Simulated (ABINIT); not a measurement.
**WS2 (Tungstenite): the gap under hydrostatic strain**

Does PBE give the same change of gap under hydrostatic strain as G0W0? The case is WS2 (Tungstenite).

Program: ABINIT 10.8.3. Level of theory: PBE and many-body steps on it, plane waves. Results are calculated unless marked as measured.

## Step 1: The structure

It takes space group P6_3/mmc (No. 194, hexagonal). The conventional cell has a = 3.153 Å, b = 3.153 Å, c = 12.323 Å, α = 90.00°, β = 90.00°, γ = 120.00°. Nearest to W lie 6 S at 2.41 Å. Nearest to S lie 3 W at 2.41 Å. Farther neighbours and most contacts between anions are not listed.

Geometry: measured (diffraction), ions relaxed with PBE. The runs that relaxed it are not among those shown. Spin-orbit coupling is left out unless a step names it.

## Step 2: Ground state

This step: ABINIT 10.8.3; DFT, PBE, plane waves, norm-conserving pseudopotentials.

The ground-state density comes first.

run.abi reads:

```
acell 3*1.0 Angstrom
rprim 
  3.153199999992 0.000000000002 0.000000000000
  -1.576599999998 2.730751303206 0.000000000000
  0.000000000000 0.000000000000 12.323000000000
ntypat 2
znucl 74 16
natom 6
typat 1 1 2 2 2 2
xred 
  0.333333333333 0.666666666667 0.250000000000
  0.666666666667 0.333333333333 0.750000000000
  0.333333333333 0.666666666667 0.622042621447
  0.666666666667 0.333333333333 0.122042621447
  0.333333333333 0.666666666667 0.877957378553
  0.666666666667 0.333333333333 0.377957378553
pp_dirpath "pseudos"
pseudos "W.upf, S.upf"
ecut 31
ngkpt 6 6 2
nshiftk 1
shiftk 0 0 0
kptopt 1
chksymbreak 0
nband 33
occopt 1
tolvrs 1e-10
nstep 60
prtwf 0
optforces 0
optstress 0
indata_prefix "in"
outdata_prefix "out"
tmpdata_prefix "tmp"
```

Started as:

```
$ OMP_NUM_THREADS=1 mpirun -n 8 abinit run.abi > log
```

Numbers of over 12 decimals in the logs are rounded to 6 here.

What it wrote:

```text
.Version 10.8.3 of ABINIT. v10.8.2 released Aug 2026.

 Symmetries : space group P6_3/m m c (#194); Bravais hP (primitive hexag.)
================================================================================
 Values of the parameters that define the memory need of the present run
     intxc =       0    ionmov =       0      iscf =       7    lmnmax =       8
     lnmax =       8     mgfft =     120  mpssoang =       4    mqgrid =    5837
     natom =       6  nloc_mem =       1    nspden =       1   nspinor =       1
[...]
psp_core            :  4.31999703190776E+00
local_psp           : -1.72130289092539E+02
non_local_psp       :  3.11816416760251E+01
total_energy        : -1.96029644160369E+02
total_energy_eV     : -5.33423836291000E+03
band_energy         : -1.79455778869540E+01

== END DATASET(S) ==============================================================
================================================================================

 -outvars: echo values of variables after computation  --------
           etotal     -1.9602964416E+02
            nband          33
             nkpt          14
          spgroup         194
 [... the other variables as echoed above ...]

 Calculation completed.
```

Elapsed: 24 s, on 8 MPI ranks of Arm Neoverse V2, shared host; peak memory 0.68 GiB; 3 min of CPU time.

This step gave:

| Item | Value |
| --- | --- |
| total energy | -5334.2384 eV |
| gap | 0.9758 eV |
| k of the valence top | 0, 0, 0 |
| k of the conduction bottom | 0.1667, 0.1667, 0 |
| least direct gap | 1.850 eV |

The gap is indirect, with the least direct gap 0.87 eV higher.

## Step 3: Empty states on the mesh, 6×6×1 mesh, 168 bands

The sums over transitions need many empty states on a uniform mesh; this step solves for them.

run.abi, as its differences from that of step 2:

```diff
@@ -19,3 +19,3 @@
 ecut 31
-ngkpt 6 6 2
+ngkpt 6 6 1
 nshiftk 1
@@ -24,9 +24,10 @@
 chksymbreak 0
-nband 33
-occopt 1
-tolvrs 1e-10
+iscf -2
+irdden 1
+istwfk *1
+nband 168
+nbdbuf 14
+tolwfr 1e-09
 nstep 60
-prtwf 0
-optforces 0
-optstress 0
+prtvol 0
 indata_prefix "in"
```

Started as:

```
$ OMP_NUM_THREADS=1 mpirun -n 7 abinit run.abi > log
```

What it wrote:

```text
.Version 10.8.3 of ABINIT. v10.8.2 released Aug 2026.

 Symmetries : space group P6_3/m m c (#194); Bravais hP (primitive hexag.)
[... echo of the input left out ...]
== DATASET  1 ==================================================================
-   mpi_nproc: 7, omp_nthreads: 1 (-1 if OMP is not activated)

--- !DatasetInfo
iteration_state: {dtset: 1, }
dimensions: {natom: 6, nkpt: 7, mband: 168, nsppol: 1, nspinor: 1, nspden: 1, mpw: 5929, }
cutoff_energies: {ecut:  31.0, pawecutdg:  -1.0, }
[...]
2.41294    2.41764    2.41764    2.42669    2.44265    2.44872    2.45762    2.45762
   2.46063    2.46063    2.48226    2.49769    2.50604    2.53381    2.53992    2.54257
 prteigrs : prtvol=0 or 1, do not print more k-points.

== END DATASET(S) ==============================================================
================================================================================

 -outvars: echo values of variables after computation  --------
            nband         168
             nkpt           7
          spgroup         194
 [... the other variables as echoed above ...]

 Calculation completed.
```

Wall time 56 s (7 MPI ranks); peak memory 0.67 GiB; 6.1 min of CPU time.

Numbers from this step:

```
gap                                                           : 0.9758 eV
k of the valence top                                          : 0, 0, 0
k of the conduction bottom                                    : 0.1667, 0.1667, 0
least direct gap                                              : 1.850 eV
k points computed                                             : 7
lowest point of the top converged band, above the valence top : 53.6775 eV
```

On this mesh the gap is 0.976 eV.

## Step 4: Screening, 6×6×1 mesh, 154 bands, screening to 163.3 eV

The RPA dielectric matrix is built and inverted for each q.

This step: RPA screening on PBE, plane waves, norm-conserving pseudopotentials.

run.abi, as its differences from that of step 3:

```diff
@@ -24,10 +24,11 @@
 chksymbreak 0
-iscf -2
-irdden 1
 istwfk *1
-nband 168
-nbdbuf 14
-tolwfr 1e-09
-nstep 60
-prtvol 0
+occopt 1
+irdwfk 1
+optdriver 3
+nband 154
+ecuteps 6
+inclvkb 2
+awtr 1
+symchi 1
 indata_prefix "in"
```

Started as:

```
$ OMP_NUM_THREADS=1 mpirun -n 8 abinit run.abi > log
```

What it wrote:

```text
.Version 10.8.3 of ABINIT. v10.8.2 released Aug 2026.

 Symmetries : space group P6_3/m m c (#194); Bravais hP (primitive hexag.)
[... echo of the input left out ...]
== DATASET  1 ==================================================================
-   mpi_nproc: 8, omp_nthreads: 1 (-1 if OMP is not activated)

--- !DatasetInfo
iteration_state: {dtset: 1, }
dimensions: {natom: 6, nkpt: 7, mband: 154, nsppol: 1, nspinor: 1, nspden: 1, mpw: 5929, }
cutoff_energies: {ecut:  31.0, pawecutdg:  -1.0, }
[...]
--------------------------------------------------------------------------------
[... chi0 elements left out ...]
 For q-point:  0.000010 0.000020 0.000030
  dielectric constant =  13.4861
  dielectric constant without local fields =  15.0807

  Average fulfillment of the sum rule on Im[epsilon] for q-point    1 :     81.00  [%]
[... wings left out ...]
  q-point number  2        q = ( 0.166667, 0.000000, 0.000000) [r.l.u.]
--------------------------------------------------------------------------------
[... chi0 elements left out ...]
  Average fulfillment of the sum rule on Im[epsilon] for q-point    2 :     83.96  [%]

 [... 5 further q-points ...]
```

Elapsed: 1.9 min, on 8 MPI ranks; peak memory 2.7 GiB.

This step gave:

```
ε∞ with local fields, on this mesh, along the program's q direction : 13.49
the same without local fields                                       : 15.08
plasma frequency                                                    : 25.99 eV
plane waves in the screening matrix                                 : 523
```

Local fields lower ε∞ by 11 %. On a Γ-centred mesh this coarse the value itself is usually too large, while a short band sum pulls it down.

## Step 5: G0W0, strain +0 %

The self-energy is evaluated for the states that the input lists, and the levels follow from it, in one-shot runs by the linearised quasiparticle equation.

This step: G0W0 on PBE, plane waves, norm-conserving pseudopotentials.

run.abi, as its differences from that of step 4:

```diff
@@ -27,8 +27,19 @@
 irdwfk 1
-optdriver 3
+optdriver 4
 nband 154
+gwcalctyp 0
+ecutsigx 31
+symsigma 1
+nkptgw 3
+kptgw 
+  0.0000000000 0.0000000000 0.0000000000
+  0.1666666667 0.1666666667 0.0000000000
+  0.3333333333 0.3333333333 0.0000000000
+bdgw 
+  25 28
+  25 28
+  25 28
 ecuteps 6
-inclvkb 2
-awtr 1
-symchi 1
+irdscr 1
+ppmodel 1
 indata_prefix "in"
```

What it wrote:

```text
.Version 10.8.3 of ABINIT. v10.8.2 released Aug 2026.

 Symmetries : space group P6_3/m m c (#194); Bravais hP (primitive hexag.)
[... echo of the input left out ...]
== DATASET  1 ==================================================================
-   mpi_nproc: 8, omp_nthreads: 1 (-1 if OMP is not activated)

--- !DatasetInfo
iteration_state: {dtset: 1, }
dimensions: {natom: 6, nkpt: 7, mband: 154, nsppol: 1, nspinor: 1, nspden: 1, mpw: 5929, }
cutoff_energies: {ecut:  31.0, pawecutdg:  -1.0, }
electrons: {nelect:   5.20000000E+01, charge:   0.00000000E+00, occopt:   1.00000000E+00, tsmear:   1.00000000E-02, }

 SIGMA: Calculation of the GW corrections

 Based on a program developped by R.W. Godby, V. Olevano, G. Onida, and L. Reining.
 Incorporated in ABINIT by V. Olevano, G.-M. Rignanese, and M. Torrent.
.Using double precision arithmetic ; gwpc =  8

[... cell and pseudopotentials left out ...]
--------------------------------------------------------------------------------

 ==== K-mesh for the wavefunctions ====
 Number of points in the irreducible wedge :     7
[... list of points left out ...]
 Together with 24 symmetry operations and time-reversal symmetry
 yields    36 points in the full Brillouin Zone.

 ==== Q-mesh for screening function ====
 Number of points in the irreducible wedge :     7
[... list of points left out ...]
 Together with 24 symmetry operations and time-reversal symmetry
 yields    36 points in the full Brillouin Zone.

 vcoul_init : cutoff-mode = AUXILIARY_FUNCTION
 q-points for optical limit:   1
     1)      0.000010    0.000020    0.000030
 setmesh: FFT mesh size selected  =    25x   25x  120
          total number of points  =        75000

 Number of electrons calculated from density =   52.0000; Expected =   52.0000
 average of density, n =  0.072620
 r_s =    1.4869
 omega_plasma =   25.9946 [eV]

 === KS Band Gaps ===
  >>>> For spin  1
   Minimum direct gap =   1.8494 [eV], located at k-point      :   0.3333  0.3333  0.0000
   Fundamental gap    =   0.9758 [eV], Top of valence bands at :   0.0000  0.0000  0.0000
                                       Bottom of conduction at :   0.1667  0.1667  0.0000
 SIGMA fundamental parameters:
 PLASMON POLE MODEL  1
 number of plane-waves for SigmaX                 5885
 number of plane-waves for SigmaC and W            523
 number of plane-waves for wavefunctions          5885
 number of bands                                   154
 number of independent spin polarizations            1
 number of spinorial components                      1
 number of k-points in IBZ                           7
 number of q-points in IBZ                           7
 number of symmetry operations                      24
 number of k-points in BZ                           36
 number of q-points in BZ                           36
 number of frequencies for dSigma/dE                 9
 frequency step for dSigma/dE [eV]                0.25
 number of omega for Sigma on real axis              0
 max omega for Sigma on real axis  [eV]           0.00
 zcut for avoiding poles [eV]                     0.10

 EPSILON^-1 parameters (SCR file):
 dimension of the eps^-1 matrix on file            523
 dimension of the eps^-1 matrix used               523
 number of plane-waves for wavefunctions          5885
 number of bands                                   154
 number of q-points in IBZ                           7
 number of frequencies                               2
 number of real frequencies                          1
 number of imag frequencies                          1

 matrix elements of self-energy operator (all in [eV])

 Perturbative Calculation

--- !SelfEnergy_ee
iteration_state: {dtset: 1, }
kpoint     : [   0.000,    0.000,    0.000, ]
spin       : 1
KS_gap     :    2.324
QP_gap     :    2.789
Delta_QP_KS:    0.464
data: !SigmaeeData |
     Band     E0 <VxcDFT>   SigX SigC(E0)      Z dSigC/dE  Sig(E)    E-E0       E
       25   8.268 -14.461 -15.583   1.299   0.789  -0.268 -14.322   0.139   8.408
       26   9.494 -15.586 -16.105   0.819   0.786  -0.272 -15.350   0.237   9.731
       27  11.819 -15.231 -10.558  -3.785   0.789  -0.267 -14.530   0.701  12.519
[...]
--- !SelfEnergy_ee
iteration_state: {dtset: 1, }
kpoint     : [   0.167,    0.167,    0.000, ]
spin       : 1
KS_gap     :    2.462
QP_gap     :    2.826
Delta_QP_KS:    0.365
data: !SigmaeeData |
     Band     E0 <VxcDFT>   SigX SigC(E0)      Z dSigC/dE  Sig(E)    E-E0       E
[...]
--- !SelfEnergy_ee
iteration_state: {dtset: 1, }
kpoint     : [   0.333,    0.333,    0.000, ]
spin       : 1
KS_gap     :    1.849
QP_gap     :    2.452
Delta_QP_KS:    0.603
data: !SigmaeeData |
     Band     E0 <VxcDFT>   SigX SigC(E0)      Z dSigC/dE  Sig(E)    E-E0       E
[...]
27  10.835 -16.370 -11.956  -3.331   0.791  -0.264 -15.513   0.857  11.692
       28  10.835 -16.370 -11.956  -3.331   0.791  -0.264 -15.513   0.857  11.692

== END DATASET(S) ==============================================================
================================================================================

 -outvars: echo values of variables after computation  --------
           etotal      0.0000000000E+00
            nband         154
             nkpt           7
          spgroup         194
 [... the other variables as echoed above ...]

 Calculation completed.
```

Wall time 40 s (8 MPI ranks); peak memory 2.4 GiB; 5 min of CPU time.

This step gave:

```yaml
g0w0_gap_on_the_points_computed: 1.302 eV
starting_gap_on_the_mesh: 0.9758 eV
k_of_the_valence_top: 0, 0, 0
k_of_the_conduction_bottom: 0.1667, 0.1667, 0
z_at_the_valence_top: 0.786
z_at_the_conduction_bottom: 0.795
least_direct_g0w0_gap_on_the_computed_points: 2.453 eV
```

The gap on the mesh goes from 0.98 eV to 1.30 eV, a correction of +0.33 eV.

## Step 6: G0W0, strain -1 %

The cell differs from the one that the last finished run ended in (a 3.153 → 3.122 Å, b 3.153 → 3.122 Å, c 12.323 → 12.200 Å).

run.abi reads:

```
acell 3*1.0 Angstrom
rprim 
  3.121667999993 0.000000000002 0.000000000000
  -1.560833999998 2.703443790174 0.000000000000
  0.000000000000 0.000000000000 12.199770000000
ntypat 2
znucl 74 16
natom 6
typat 1 1 2 2 2 2
xred 
  0.333333333333 0.666666666667 0.250000000000
  0.666666666667 0.333333333333 0.750000000000
  0.333333333333 0.666666666667 0.619984351376
  0.666666666667 0.333333333333 0.119984351376
  0.333333333333 0.666666666667 0.880015648624
  0.666666666667 0.333333333333 0.380015648624
pp_dirpath "pseudos"
pseudos "W.upf, S.upf"
ecut 31
ngkpt 6 6 1
nshiftk 1
shiftk 0 0 0
kptopt 1
chksymbreak 0
istwfk *1
occopt 1
irdwfk 1
optdriver 4
nband 151
gwcalctyp 0
ecutsigx 31
symsigma 1
nkptgw 3
kptgw 
  0.0000000000 0.0000000000 0.0000000000
  0.1666666667 0.1666666667 0.0000000000
  0.3333333333 0.3333333333 0.0000000000
bdgw 
  25 28
  25 28
  25 28
ecuteps 6
irdscr 1
ppmodel 1
indata_prefix "in"
outdata_prefix "out"
tmpdata_prefix "tmp"
```

What it wrote:

```text
.Version 10.8.3 of ABINIT. v10.8.2 released Aug 2026.

 Symmetries : space group P6_3/m m c (#194); Bravais hP (primitive hexag.)
[... echo of the input left out ...]
== DATASET  1 ==================================================================
-   mpi_nproc: 8, omp_nthreads: 1 (-1 if OMP is not activated)

--- !DatasetInfo
iteration_state: {dtset: 1, }
dimensions: {natom: 6, nkpt: 7, mband: 151, nsppol: 1, nspinor: 1, nspden: 1, mpw: 5811, }
cutoff_energies: {ecut:  31.0, pawecutdg:  -1.0, }
[...]
Band     E0 <VxcDFT>   SigX SigC(E0)      Z dSigC/dE  Sig(E)    E-E0       E
[...]
27  11.423 -16.445 -11.965  -3.383   0.793  -0.261 -15.575   0.871  12.293
       28  11.423 -16.445 -11.965  -3.383   0.793  -0.261 -15.575   0.871  12.293

== END DATASET(S) ==============================================================
================================================================================

 -outvars: echo values of variables after computation  --------
           etotal      0.0000000000E+00
            nband         151
             nkpt           7
          spgroup         194
 [... the other variables as echoed above ...]

 Calculation completed.
```

It took 36 s on 8 MPI ranks; peak memory 2.3 GiB.

This step gave:

```
G0W0 gap on the points computed              : 1.252 eV
starting gap on the mesh                     : 0.9211 eV
k of the valence top                         : 0, 0, 0
k of the conduction bottom                   : 0.1667, 0.1667, 0
least direct G0W0 gap on the computed points : 2.595 eV
```

The gap on the mesh goes from 0.92 eV to 1.25 eV, a correction of +0.33 eV.

Ground state, empty states and screening of this cell were made anew, as for the first cell; those steps are not shown. Geometry: measured (diffraction), hydrostatic strain, ions relaxed with PBE.

## Step 7: G0W0, strain +1 %

The cell differs from the one that the last finished run ended in (a 3.122 → 3.185 Å, b 3.122 → 3.185 Å, c 12.200 → 12.446 Å).

run.abi reads:

```
acell 3*1.0 Angstrom
rprim 
  3.184731999992 0.000000000002 0.000000000000
  -1.592365999998 2.758058816238 0.000000000000
  0.000000000000 0.000000000000 12.446230000000
ntypat 2
znucl 74 16
natom 6
typat 1 1 2 2 2 2
xred 
  0.333333333333 0.666666666667 0.250000000000
  0.666666666667 0.333333333333 0.750000000000
  0.333333333333 0.666666666667 0.624101902670
  0.666666666667 0.333333333333 0.124101902670
  0.333333333333 0.666666666667 0.875898097330
  0.666666666667 0.333333333333 0.375898097330
pp_dirpath "pseudos"
pseudos "W.upf, S.upf"
ecut 31
ngkpt 6 6 1
nshiftk 1
shiftk 0 0 0
kptopt 1
chksymbreak 0
istwfk *1
occopt 1
irdwfk 1
optdriver 4
nband 158
gwcalctyp 0
ecutsigx 31
symsigma 1
nkptgw 3
kptgw 
  0.0000000000 0.0000000000 0.0000000000
  0.1666666667 0.1666666667 0.0000000000
  0.3333333333 0.3333333333 0.0000000000
bdgw 
  25 28
  25 28
  25 28
ecuteps 6
irdscr 1
ppmodel 1
indata_prefix "in"
outdata_prefix "out"
tmpdata_prefix "tmp"
```

What it wrote:

```text
.Version 10.8.3 of ABINIT. v10.8.2 released Aug 2026.

 Symmetries : space group P6_3/m m c (#194); Bravais hP (primitive hexag.)
[... echo of the input left out ...]
== DATASET  1 ==================================================================
-   mpi_nproc: 8, omp_nthreads: 1 (-1 if OMP is not activated)

--- !DatasetInfo
iteration_state: {dtset: 1, }
dimensions: {natom: 6, nkpt: 7, mband: 158, nsppol: 1, nspinor: 1, nspden: 1, mpw: 6123, }
cutoff_energies: {ecut:  31.0, pawecutdg:  -1.0, }
[...]
Band     E0 <VxcDFT>   SigX SigC(E0)      Z dSigC/dE  Sig(E)    E-E0       E
[...]
27  10.268 -16.299 -11.949  -3.287   0.788  -0.268 -15.461   0.838  11.106
       28  10.268 -16.299 -11.949  -3.287   0.788  -0.268 -15.461   0.838  11.106

== END DATASET(S) ==============================================================
================================================================================

 -outvars: echo values of variables after computation  --------
           etotal      0.0000000000E+00
            nband         158
             nkpt           7
          spgroup         194
 [... the other variables as echoed above ...]

 Calculation completed.
```

Run time: 43 s. Hardware: 8 MPI ranks; peak memory 2.5 GiB.

This step gave:

| Property | Result |
| --- | --- |
| G0W0 gap on the points computed | 1.345 eV |
| starting gap on the mesh | 1.023 eV |
| k of the valence top | 0, 0, 0 |
| k of the conduction bottom | 0.1667, 0.1667, 0 |
| least direct G0W0 gap on the computed points | 2.315 eV |

The gap on the mesh goes from 1.02 eV to 1.35 eV, a correction of +0.32 eV.

Again on this cell's own states.

(Continued in part 2 of 2.)

[Paths, hosts, dates, memory and timing lines, banners, echoed tables and standing remarks are left out of the program output.]

[Logs are printed without paths, hosts, clocks, repeated set-up lines and the standing remarks that a program may print on its own settings, such as how far it seeks lower states.]

[Runs of the session that timed out or met a known fault of the program may be left out.]

[Hosts, paths, dates, database ids (printed as entryN), source tags and the programs' standing remarks are cut or masked in the printed files.]

[G0W0 gaps are taken among the corrected bands and points alone; a level outside them can change the order at an edge.]

[Where the unnamed code stands beside ABINIT at settings called matched, ABINIT's density can come from a denser mesh and the files from another edition; pairs whose starting gaps differed by over 0.03 eV were left out, so agreement reads better than it is.]
